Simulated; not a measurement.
## Simulated STM of V monolayer on W(100), started ferromagnetic

The cell holds 12 atoms: 10 W and 2 V. Cell: a = 4.469 Å, b = 4.469 Å, c = 24.847 Å, α = 90.0°, β = 90.0°, γ = 90.0°. Vacuum lies along c.

```
method                                                                : plane-wave DFT, PBE, built-in PAW; Tersoff-Hamann images (and 1 further level or step)
program                                                               : unnamed code
settings of one run                                                   : cutoff 420 eV, 14×14×1 k-mesh, Fermi-Dirac occupations, smearing width 0.05 eV, collinear spin, surface V monolayer on W(100), started ferromagnetic, biases (-0.1, -0.5, -1, 0.1, 0.5, 1) V, heights (3, 4.5) Å, starting moments 0 0 0 0 0 0 0 0 0 0 3 3 μB
cost                                                                  : 3 runs, 11 min in all on 4 threads of Arm Neoverse V1, shared host (the runs of this entry)
notes                                                                 : The run is spin-polarised, with a total moment of 2.65 μB a cell (absolute 3.83). The program’s warnings: xc potential rough in thin density. Windows of 0.1 eV or less hold few states of the mesh, so their images are sensitive to sampling. The in-plane cell was held at the value typed in, not relaxed. Spin-orbit coupling is left out, which matters for the bands of elements this heavy.
work function                                                         : 3.52 eV
filled states, sample bias -0.1 V, setpoint the mean density at 3 Å   : corrugation 0.16 Å, highest over W
filled states, sample bias -0.1 V, setpoint the mean density at 4.5 Å : corrugation 0.061 Å, highest over W
filled states, sample bias -0.5 V, setpoint the mean density at 3 Å   : corrugation 0.037 Å, highest 1.6 Å off the nearest upper atom (V)
filled states, sample bias -0.5 V, setpoint the mean density at 4.5 Å : corrugation 0.028 Å, highest over W
filled states, sample bias -1 V, setpoint the mean density at 3 Å     : corrugation 0.089 Å, highest over W
filled states, sample bias -1 V, setpoint the mean density at 4.5 Å   : corrugation 0.044 Å, highest over W
empty states, sample bias +0.1 V, setpoint the mean density at 3 Å    : corrugation 0.060 Å, highest 1.6 Å off the nearest upper atom (V)
empty states, sample bias +0.1 V, setpoint the mean density at 4.5 Å  : corrugation 0.030 Å, highest over W
empty states, sample bias +0.5 V, setpoint the mean density at 3 Å    : corrugation 0.10 Å, highest over V
empty states, sample bias +0.5 V, setpoint the mean density at 4.5 Å  : corrugation 0.011 Å, highest over V
empty states, sample bias +1 V, setpoint the mean density at 3 Å      : corrugation 0.22 Å, highest over V
empty states, sample bias +1 V, setpoint the mean density at 4.5 Å    : corrugation 0.045 Å, highest over V
```

The bright spots lie over W or, by bias and height, over a site between the upper atoms in the filled states and over a site between the upper atoms or, by bias and height, over W or, by bias and height, over V in the empty states, with corrugations from 0.011 to 0.22 Å. Between 3 and 5 Å the density falls as exp(−2κz) with κ from 0.87 to 1.00 Å⁻¹, so the current drops by a factor of 5.7 to 7.4 per ångström.

[Logs are printed without paths, hosts, clocks, repeated set-up lines and the standing remarks that a program may print on its own settings, such as how far it seeks lower states.]

[Hosts, paths, dates, database ids (printed as entryN), source tags and the programs' standing remarks are cut or masked in the printed files.]
